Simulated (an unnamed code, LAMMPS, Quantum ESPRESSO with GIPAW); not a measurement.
# A simulated 17O 3Q-MAS spectrum of Ge3Si10O26

The model is an amorphous germanium-doped silica of 39 atoms, Ge3Si10O26, relaxed by DFT; shifts by GIPAW (PBE, against liquid water), field gradients by PAW. The triple-quantum MAS spectrum is simulated at 14.1 T (81.4 MHz, spin 5/2), sheared, with both axes in ppm so that δ_F1 = δ_iso − (10/17) δ_QIS and the centre of gravity δ_F2 = δ_iso + δ_QIS.

| ridge | atoms | δ_F1 (ppm) | δ_F2 (ppm) |
| --- | --- | --- | --- |
| 1 | 1 | 154.37 | 33.48 |
| 2 | 1 | 153.52 | 24.90 |
| 3 | 1 | 129.98 | 40.05 |
| 4 | 1 | 120.97 | 27.11 |
| 5 | 1 | 110.28 | 2.45 |
| 6 | 1 | 99.29 | 7.04 |
| 7 | 1 | 98.00 | 22.68 |
| 8 | 1 | 91.59 | 2.55 |
| 9 | 1 | 89.51 | -5.14 |
| 10 | 1 | 82.95 | -4.05 |
| 11 | 1 | 73.46 | 28.41 |
| 12 | 1 | 71.31 | 11.16 |
| 13 | 1 | 70.20 | 21.37 |
| 14 | 1 | 68.54 | -0.69 |
| 15 | 1 | 67.31 | 11.99 |
| 16 | 1 | 67.01 | 8.98 |
| 17 | 1 | 66.28 | 9.30 |
| 18 | 1 | 65.75 | 6.24 |
| 19 | 1 | 64.69 | -1.93 |
| 20 | 1 | 64.12 | 10.53 |
| 21 | 1 | 63.96 | 9.84 |
| 22 | 1 | 63.09 | 15.32 |
| 23 | 1 | 62.26 | 10.68 |
| 24 | 1 | 61.97 | 6.45 |
| 25 | 1 | 61.71 | 2.15 |
| 26 | 1 | 61.16 | 2.34 |

Q: What are the isotropic shift and the quadrupolar product behind each ridge?

δ_iso = (17 δ_F1 + 10 δ_F2) / 27 and δ_QIS = (17/27)(δ_F2 − δ_F1) = −6000 (P_Q/ν0)² ppm, with P_Q = |C_Q| (1 + η²/3)^½.

| ridge | δ_iso (ppm) | P_Q (MHz) | surroundings in the model | mean bond (Å) | bridge angle (°) |
| --- | --- | --- | --- | --- | --- |
| 1 | 109.6 | 9.17 | bridging Ge-O-Ge | 1.796 | 126 |
| 2 | 105.9 | 9.46 | bridging Ge-O-Ge | 1.797 | 123 |
| 3 | 96.7 | 7.91 | bridging Ge-O-Si | 1.716 | 129 |
| 4 | 86.2 | 8.08 | bridging Ge-O-Si | 1.720 | 127 |
| 5 | 70.3 | 8.66 | bridging Ge-O-Si | 1.718 | 134 |
| 6 | 65.1 | 8.01 | bridging Ge-O-Si | 1.697 | 142 |
| 7 | 70.1 | 7.24 | bridging Ge-O-Si | 1.682 | 134 |
| 8 | 58.6 | 7.87 | bridging Ge-O-Si | 1.684 | 144 |
| 9 | 54.5 | 8.11 | bridging Ge-O-Si | 1.696 | 147 |
| 10 | 50.7 | 7.78 | bridging Ge-O-Si | 1.678 | 150 |
| 11 | 56.8 | 5.60 | bridging Si-O-Si | 1.631 | 124 |
| 12 | 49.0 | 6.47 | bridging Si-O-Si | 1.629 | 152 |
| 13 | 52.1 | 5.83 | bridging Si-O-Si | 1.653 | 122 |
| 14 | 42.9 | 6.94 | bridging Si-O-Si | 1.633 | 156 |
| 15 | 46.8 | 6.20 | bridging Si-O-Si | 1.647 | 129 |
| 16 | 45.5 | 6.35 | bridging Si-O-Si | 1.626 | 149 |
| 17 | 45.2 | 6.30 | bridging Si-O-Si | 1.632 | 143 |
| 18 | 43.7 | 6.43 | bridging Si-O-Si | 1.625 | 149 |
| 19 | 40.0 | 6.81 | bridging Si-O-Si | 1.645 | 139 |
| 20 | 44.3 | 6.11 | bridging Si-O-Si | 1.629 | 137 |
| 21 | 43.9 | 6.14 | bridging Si-O-Si | 1.638 | 135 |
| 22 | 45.4 | 5.76 | bridging Si-O-Si | 1.628 | 136 |
| 23 | 43.2 | 5.99 | bridging Si-O-Si | 1.633 | 136 |
| 24 | 41.4 | 6.21 | bridging Si-O-Si | 1.607 | 155 |
| 25 | 39.6 | 6.44 | bridging Si-O-Si | 1.638 | 135 |
| 26 | 39.4 | 6.40 | bridging Si-O-Si | 1.631 | 143 |

The last columns come from the model and can't be read from the spectrum alone. Sites with P_Q over about 8 MHz are hard to excite and would be weak in a measured spectrum. By surroundings the 17O shifts are bridging Ge-O-Ge: 105.9 to 109.6; bridging Ge-O-Si: 50.7 to 96.7; bridging Si-O-Si: 39.4 to 56.8 ppm. A cell this small, quenched at 10 K/ps, samples local units but gives no reliable shares of them. In tests on four oxide crystals this set-up gave field gradients 4 to 9 % above those of a second PAW code at oxygen, and 6 % below at Al in corundum. The response used a single k-point, (¼, ¼, ¼). In tests on three oxide cells of about 25 atoms that left errors of 1 to 3.5 ppm on Si and Al, under 1 ppm on B, Li and H and 5 to 12 ppm on O (r.m.s., against a shifted 2×2×2 mesh); other nuclei were not tested. Spans missed by up to 10 ppm on Si and Al and by tens of ppm on O, so none are given for anions. The reference line of 17O has a scatter of 5.0 ppm.

Wall times in the study that this comes from, which may hold more runs than are used here (PBE, Si10Ge3O26, 39 atoms), on shared hosts:

| program | run | k-mesh | cutoff | hardware | wall time |
| --- | --- | --- | --- | --- | --- |
| unnamed code | SCF and fields at the nuclei | 2×2×2 | 420 eV | 4 threads of Arm Neoverse V1 | 25 s |

Each time is that of one step. Some steps read the files of earlier runs, which need not all be listed here.

[Hosts, paths, dates, database ids (printed as entryN), source tags and the programs' standing remarks are cut or masked in the printed files.]

[Where a shifted k mesh is named, it is that of the shielding runs; field gradients and relaxations by the unnamed code can have run on the unshifted mesh.]

[This study's Quantum ESPRESSO runs used a patched development version (8.0dev).]
